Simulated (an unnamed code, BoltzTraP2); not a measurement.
# Strain and the band edges of KNaBr2 (invented, CuAu-ordered zincblende type)

What does a small strain do to the gap and valleys of KNaBr2 (invented, CuAu-ordered zincblende type)? The cell was relaxed beforehand at this level; its volume lies 4.5 % over that of the starting entry.

Method: DFT PBE, scalar-relativistic, plane waves, PAW, in the unnamed code.

**1. The structure**

The structure is tetragonal, space group P-4m2 (No. 115). Conventional cell: a = 4.957 Å, b = 4.957 Å, c = 7.031 Å, α = 90.00°, β = 90.00°, γ = 90.00°. Nearest to Na lie 4 Br at 2.90 Å. Nearest to K lie 4 Br at 3.19 Å. Br has 2 Na at 2.90 Å and 2 K at 3.19 Å nearest. Farther neighbours and most contacts between anions are not listed.

**2. Tight relaxation**

The runs that follow take small differences, which need a base closer to rest than an ordinary relaxation gives.

input.yaml reads:

```yaml
crystal:
  lattice:
    - [4.9569137474, 0.0, 0.0]
    - [0.0, 4.9569137474, 0.0]
    - [0.0, 0.0, 7.0309587682]
  atoms:
    - { symbol: Na, position: [0.0, 0.0, 0.0] }
    - { symbol: K, position: [0.5, 0.5, 0.5] }
    - { symbol: Br, position: [0.0, 0.5, 0.2143272929] }
    - { symbol: Br, position: [0.5, 0.0, 0.7856727071] }
kpoints:
  mp_grid: { grid: [6, 6, 4] }
hamiltonian:
  xc: pbe
scf:
  occupations: { method: fixed }
output:
  forces: true
  stress: true
  eigenvalues: true
relax:
  adjacent_minimum: "off"
  f_tol: 0.001
  max_steps: 60
  cell: { stress_tol: 0.01 }
```

Started as:

```bash
dft run input.yaml --threads 2 --pin off --max-ram 5120MiB --backend cpu --events-out ev --progress --plain --runs-dir out
```

Numbers of over 12 decimals in the logs are rounded to 6 here.

The program printed:

```text
Engine: dft, aarch64-unknown-linux-gnu
Pseudopotentials: kind: paw
Pseudopotential: Na, paw, valence charge 9, recommended cutoff 420 eV (normal), Na.paw
Pseudopotential: K, paw, valence charge 9, recommended cutoff 420 eV (normal), K.paw
Pseudopotential: Br, paw, valence charge 7, recommended cutoff 420 eV (normal), Br.paw
Functional definition: PBE
  parameter kappa = 0.804
[...]
F+E_penalty+E_count = -8596.92601297 eV   max|allowed force component| = 4.974e-4 eV/Å   (the final SCF, on the basis selected at the relaxed cell)
  cell:  # Å, volume = 172.9551 Å³
    - [4.959604, 0.0, 0]
    - [0.0, 4.959604, 0.0]
    - [0, 0.0, 7.031364]
  atoms:
    - { symbol: Na, position: [0, 0.0, 0] }
    - { symbol: K, position: [0.500000, 0.500000, 0.5] }
    - { symbol: Br, position: [0, 0.500000, 0.214058] }
    - { symbol: Br, position: [0.500000, 0.0, 0.785942] }
[key lines of the parts left out:]
SCF converged after 6 iterations
Free energy (F): -8596.926013 eV
Fermi energy:    -0.947916 eV
P = ⅓ Tr σ = 0.0008 GPa (0.008 kbar)
```

Elapsed: 19 s, on 2 threads of Arm Neoverse V2, shared host; peak memory 0.41 GiB; 37 s of CPU time.

Little changed from the start: no atom moved by 0.005 Å and no cell edge by 0.1 %.

This step gave:

```
free energy                         : -8596.9260 eV
pressure                            : 7.78e-4 GPa
energy per atom                     : -2149.2315 eV
volume per atom                     : 43.24 Å³
VBM k                               : 0, 0, -0.5
CBM k                               : 0, 0, 0
gap on the ground-state mesh        : 4.102 eV
direct gap on the ground-state mesh : 4.118 eV
```

**3. Curvature at the band edges**

Central differences along 13 directions give the curvature at each extremum. Two step lengths are used, which the caption names.

input.yaml reads:

```yaml
crystal:
  lattice:
    - [4.9596035585, 0.0, 0.0]
    - [0.0, 4.9596035585, 0.0]
    - [0.0, 0.0, 7.0313636095]
  atoms:
    - { symbol: Na, position: [0.0, 0.0, 0.0] }
    - { symbol: K, position: [0.5, 0.5, 0.5] }
    - { symbol: Br, position: [0.0, 0.5, 0.2140584013] }
    - { symbol: Br, position: [0.5, 0.0, 0.7859415987] }
kpoints:
  mp_grid: { grid: [6, 6, 4] }
hamiltonian:
  xc: pbe
scf:
  occupations: { method: gaussian, width: 0.01 }
  n_extra_bands: 10
output:
  eigenvalues: true
  eigenstates:
    kpoints:
      - [0.0, 0.0, 0.0]
      - [0.006314763, 0.0, 0.0]
      - [0.0, 0.006314763, 0.0]
      - [0.0, 0.0, 0.00895261]
      - [0.004465212, 0.004465212, 0.0]
      - [0.004465212, -0.004465212, 0.0]
      - [0.004465212, 0.0, 0.006330451]
      - [0.004465212, 0.0, -0.006330451]
      [... 151 more points cut here ...]
checkpoint:
  read: start.run
  write: ck
  compress: false
  write_wavefunctions: false
  write_every: 100000
```

The program printed:

```text
Warning: checkpoint.read: basis.xc_grid differs: saved 2, current 1 (points along each axis for each point of the dense box; where the key is left out runs that use forces, runs that use the stress, dielectric runs by a finite field, finite-displacement phonons, runs of phonons.displacement_patterns under a GGA or a meta-GGA, phonons by method: dfpt, dielectric runs by the response, runs on support functions, runs on [...]
[...]
--- Band table (eV; the first three rows and the last of 30) ---
  k-point 0: bands = [... 12 lower, -1.2350, -1.0061, -0.9638, -0.9638, 3.1530, 5.0381, 6.3606, 7.4325, ... 6 higher]
  k-point 1: bands = [... 12 lower, -1.2435, -1.1299, -0.9556, -0.9556, 3.5389, 5.0483, 6.3868, 7.1045, ... 6 higher]
  k-point 2: bands = [... 12 lower, -1.2516, -1.2516, -0.9480, -0.9480, 4.4358, 4.4407, 6.4555, 7.0512, ... 6 higher]
  k-point 29: bands = [... 12 lower, -1.3474, -1.2002, -1.1853, -1.1853, 5.5948, 5.5948, 6.0781, 7.4806, ... 6 higher]
[key lines of the parts left out:]
SCF converged after 3 iterations
Free energy (F): -8596.926265 eV
Fermi energy:    1.102525 eV
```

Wall time 32 s (2 threads); peak memory 0.58 GiB.

This step gave:

```yaml
free_energy: -8596.9263 eV
energy_per_atom: -2149.2316 eV
gap: 4.101 eV
gap_on_the_ground_state_mesh: 4.101 eV
direct_gap_on_the_ground_state_mesh: 4.117 eV
least_direct_gap_at_the_extrema: 4.117 eV
```

Principal masses from central differences at 0.008 and 0.03 1/Å; none where several bands meet, where no mass tensor could be fitted or where the gap at the point is too small for a parabola. Band extrema:

| band | point | k1 | k2 | k3 | valleys in the zone | degeneracy | E - E_VBM (eV) | direct gap there (eV) | m1 (m_e) | m2 (m_e) | m3 (m_e) | DOS mass of one valley (m_e) | conductivity mass (m_e) | non-parabolicity (1/eV) |
| --- | --- | --- | --- | --- | --- | --- | --- | --- | --- | --- | --- | --- | --- | --- |
| conduction | Γ | 0 | 0 | 0 | 1 | 1 | 4.101 | 4.117 | 0.457 | 0.457 | 0.462 | 0.459 | 0.459 | - |
| valence | Z | 0 | 0 | -0.5 | 1 | 2 | 0 | 5.384 | - | - | - | - | - | - |
| valence | Γ-M 0.49 | 0.2451 | 0.2451 | 0 | 4 | 1 | -0.0061 | 5.358 | 10 | 12.7 | 23.7 | 14.5 | 13.6 | - |

The refined gap is 4.101 eV, within a few meV of the value on the ground-state mesh.

**4. Strained cell: uniform, +0.5 %**

Uniform scaling of the cell gives the volume potentials and the stiffness against it.

The cell differs from the one that the last finished run ended in (a 4.960 → 4.984 Å, b 4.960 → 4.984 Å, c 7.031 → 7.067 Å).

input.yaml reads:

```yaml
crystal:
  lattice:
    - [4.9844015762, 0.0, 0.0]
    - [0.0, 4.9844015762, 0.0]
    - [0.0, 0.0, 7.0665204276]
  atoms:
    - { symbol: Na, position: [0.0, 0.0, 0.0] }
    - { symbol: K, position: [0.5, 0.5, 0.5] }
    - { symbol: Br, position: [0.0, 0.5, 0.2140584013] }
    - { symbol: Br, position: [0.5, 0.0, 0.7859415987] }
kpoints:
  mp_grid: { grid: [4, 4, 4] }
hamiltonian:
  xc: pbe
scf:
  occupations: { method: gaussian, width: 0.01 }
  n_extra_bands: 8
output:
  forces: true
  stress: true
  eigenvalues: true
  eigenstates: { kpoints: [[0.0, 0.0, 0.0], [0.0, 0.0, 0.5]] }
  write_potential: true
  volumetric_format: npy
relax:
  adjacent_minimum: "off"
  f_tol: 0.002
  max_steps: 30
```

The program printed:

```text
[...]
k-point 17: bands = [... 12 lower, -1.4056, -1.2640, -1.2498, -1.2498, 5.5151, 5.5151, 5.9893, 7.3225, ... 4 higher]
--- Relaxed structure (2 steps of the walk, 2 accepted, 0 SCFs on fresh bases) ---
  F+E_penalty+E_count = -8596.92459546 eV   max|allowed force component| = 1.702e-3 eV/Å
  atoms:
    - { symbol: Na, position: [0, 0, 0] }
    - { symbol: K, position: [0.5, 0.5, 0.500000] }
    - { symbol: Br, position: [0, 0.5, 0.214256] }
    - { symbol: Br, position: [0.5, 0, 0.785744] }
[key lines of the parts left out:]
SCF converged after 4 iterations
Free energy (F): -8596.924595 eV
Fermi energy:    1.021544 eV
P = ⅓ Tr σ = -0.1603 GPa (-1.603 kbar)
```

Elapsed: 6.2 s, on 2 threads; peak memory 0.39 GiB; 12 s of CPU time.

Hardly anything moved in the relaxation; the energy changed by under 0.2 meV an atom.

A gap read on the k-mesh alone can miss the band edges.

From the run's Fermi level; bands 1 to 16 are filled. Levels at the listed points:

| k1 | k2 | k3 | band 14 (eV) | band 15 (eV) | band 16 (eV) | band 17 (eV) | band 18 (eV) | band 19 (eV) |
| --- | --- | --- | --- | --- | --- | --- | --- | --- |
| 0 | 0 | 0 | -2.095 | -2.053 | -2.053 | 2.039 | 3.942 | 5.254 |
| 0 | 0 | 0.5 | -2.335 | -2.039 | -2.039 | 3.308 | 3.311 | 5.357 |

The pressure is -0.16 GPa.

**5. Strained cell: uniform, -0.5 %**

The opposite sign, so that central differences cancel the even orders.

The cell differs from the one that the last finished run ended in (a 4.984 → 4.935 Å, b 4.984 → 4.935 Å, c 7.067 → 6.996 Å).

Edit input.yaml of step 4 so:

```diff
@@ -2,5 +2,5 @@
   lattice:
-    - [4.9844015762, 0.0, 0.0]
-    - [0.0, 4.9844015762, 0.0]
-    - [0.0, 0.0, 7.0665204276]
+    - [4.9348055407, 0.0, 0.0]
+    - [0.0, 4.9348055407, 0.0]
+    - [0.0, 0.0, 6.9962067915]
   atoms:
```

The program printed:

```text
[...]
Crystal: 4 atoms, lattice volume = 170.374 Å³
Basis set: ecut = 420 eV, 3339 PW (Γ), exchange–correlation on 72×72×96 points (8 copies of the dense FFT grid, shifted against one another)
Bands: 24, of which v1, the nominal top of the filled ones, is band 16 counted from 1 (15 counted from 0)
Symmetry: 8 space group operations
[...]
k-point 17: bands = [... 12 lower, -1.2873, -1.1347, -1.1188, -1.1188, 5.6826, 5.6826, 6.1686, 7.5993, ... 4 higher]
--- Relaxed structure (2 steps of the walk, 2 accepted, 0 SCFs on fresh bases) ---
  F+E_penalty+E_count = -8596.92449543 eV   max|allowed force component| = 1.258e-3 eV/Å
  atoms:
    - { symbol: Na, position: [0, 0.0, 0.0] }
    - { symbol: K, position: [0.5, 0.5, 0.500000] }
    - { symbol: Br, position: [0, 0.5, 0.213891] }
    - { symbol: Br, position: [0.5, 0.0, 0.786109] }
[key lines of the parts left out:]
SCF converged after 4 iterations
Free energy (F): -8596.924495 eV
Fermi energy:    1.187045 eV
P = ⅓ Tr σ = 0.1751 GPa (1.751 kbar)
```

Wall time 6.6 s (2 threads); peak memory 0.39 GiB; 13 s of CPU time.

No atom moved by 0.005 Å in the relaxation.

From the run's Fermi level; bands 1 to 16 are filled. Levels at the listed points:

| k1 | k2 | k3 | band 14 (eV) | band 15 (eV) | band 16 (eV) | band 17 (eV) | band 18 (eV) | band 19 (eV) |
| --- | --- | --- | --- | --- | --- | --- | --- | --- |
| 0 | 0 | 0 | -2.124 | -2.081 | -2.081 | 2.063 | 3.932 | 5.26 |
| 0 | 0 | 0.5 | -2.375 | -2.063 | -2.063 | 3.358 | 3.37 | 5.348 |

The pressure is 0.18 GPa.

**6. Strained cell: along x, +0.5 %**

A stretch along x gives the potentials and stresses for that axis.

The cell differs from the one that the last finished run ended in (a 4.935 → 4.984 Å, b 4.935 → 4.960 Å, c 6.996 → 7.031 Å).

Edit input.yaml of step 5 so:

```diff
@@ -2,5 +2,5 @@
   lattice:
-    - [4.9348055407, 0.0, 0.0]
-    - [0.0, 4.9348055407, 0.0]
-    - [0.0, 0.0, 6.9962067915]
+    - [4.9844015762, 0.0, 0.0]
+    - [0.0, 4.9596035585, 0.0]
+    - [0.0, 0.0, 7.0313636095]
   atoms:
```

The program printed:

```text
[...]
Crystal: 4 atoms, lattice volume = 173.820 Å³
Basis set: ecut = 420 eV, 3395 PW (Γ), exchange–correlation on 72×72×96 points (8 copies of the dense FFT grid, shifted against one another)
Bands: 24, of which v1, the nominal top of the filled ones, is band 16 counted from 1 (15 counted from 0)
Symmetry: 4 space group operations
[...]
--- Relaxed structure (3 steps of the walk, 3 accepted, 0 SCFs on fresh bases) ---
  F+E_penalty+E_count = -8596.92571517 eV   max|allowed force component| = 3.272e-4 eV/Å
  atoms:
    - { symbol: Na, position: [0.0, 0.0, -0.000473219] }
    - { symbol: K, position: [0.5, 0.500000, 0.499445] }
    - { symbol: Br, position: [0.0, 0.500000, 0.214576] }
    - { symbol: Br, position: [0.5, 0.0, 0.786453] }
[key lines of the parts left out:]
SCF converged after 5 iterations
Free energy (F): -8596.925715 eV
Fermi energy:    1.077972 eV
P = ⅓ Tr σ = -0.0539 GPa (-0.539 kbar)
```

Elapsed: 13 s, on 2 threads; peak memory 0.42 GiB.

No atom moved by 0.005 Å in the relaxation.

From the run's Fermi level; bands 1 to 16 are filled. Levels at the listed points:

| k1 | k2 | k3 | band 14 (eV) | band 15 (eV) | band 16 (eV) | band 17 (eV) | band 18 (eV) | band 19 (eV) |
| --- | --- | --- | --- | --- | --- | --- | --- | --- |
| 0 | 0 | 0 | -2.106 | -2.071 | -2.06 | 2.045 | 3.939 | 5.253 |
| 0 | 0 | 0.5 | -2.347 | -2.055 | -2.045 | 3.326 | 3.332 | 5.359 |

**7. Strained cell: along x, -0.5 %**

The same strain reversed: the difference of the two runs gives the linear term.

The cell differs from the one that the last finished run ended in (a 4.984 → 4.935 Å).

Edit input.yaml of step 6 so:

```diff
@@ -2,3 +2,3 @@
   lattice:
-    - [4.9844015762, 0.0, 0.0]
+    - [4.9348055407, 0.0, 0.0]
     - [0.0, 4.9596035585, 0.0]
```

The program printed:

```text
[...]
Crystal: 4 atoms, lattice volume = 172.090 Å³
Basis set: ecut = 420 eV, 3367 PW (Γ), exchange–correlation on 72×72×96 points (8 copies of the dense FFT grid, shifted against one another)
Bands: 24, of which v1, the nominal top of the filled ones, is band 16 counted from 1 (15 counted from 0)
Symmetry: 4 space group operations
[...]
k-point 26: bands = [... 12 lower, -1.3268, -1.1797, -1.1658, -1.1616, 5.6226, 5.6246, 6.1073, 7.5338, ... 4 higher]
--- Relaxed structure (3 steps of the walk, 3 accepted, 0 SCFs on fresh bases) ---
  F+E_penalty+E_count = -8596.92567708 eV   max|allowed force component| = 1.046e-3 eV/Å
  atoms:
    - { symbol: Na, position: [0.0, 0.0, 0.000439354] }
    - { symbol: K, position: [0.5, 0.5, 0.500593] }
    - { symbol: Br, position: [0.0, 0.5, 0.213592] }
    - { symbol: Br, position: [0.5, 0.0, 0.785376] }
[key lines of the parts left out:]
SCF converged after 4 iterations
Free energy (F): -8596.925677 eV
Fermi energy:    1.134281 eV
P = ⅓ Tr σ = 0.0577 GPa (0.577 kbar)
```

It took 13 s on 2 threads; peak memory 0.42 GiB.

No atom moved by 0.005 Å in the relaxation.

From the run's Fermi level; bands 1 to 16 are filled. Levels at the listed points:

| k1 | k2 | k3 | band 14 (eV) | band 15 (eV) | band 16 (eV) | band 17 (eV) | band 18 (eV) | band 19 (eV) |
| --- | --- | --- | --- | --- | --- | --- | --- | --- |
| 0 | 0 | 0 | -2.118 | -2.08 | -2.068 | 2.052 | 3.931 | 5.256 |
| 0 | 0 | 0.5 | -2.357 | -2.063 | -2.052 | 3.334 | 3.344 | 5.341 |

(Part 1 of 2 ends here.)

[Launcher and loader lines and one remark on files are left out of these logs.]

[Logs are printed without paths, hosts, clocks, repeated set-up lines and the standing remarks that a program may print on its own settings, such as how far it seeks lower states.]

[Hosts, paths, dates, database ids (printed as entryN), source tags and the programs' standing remarks are cut or masked in the printed files.]
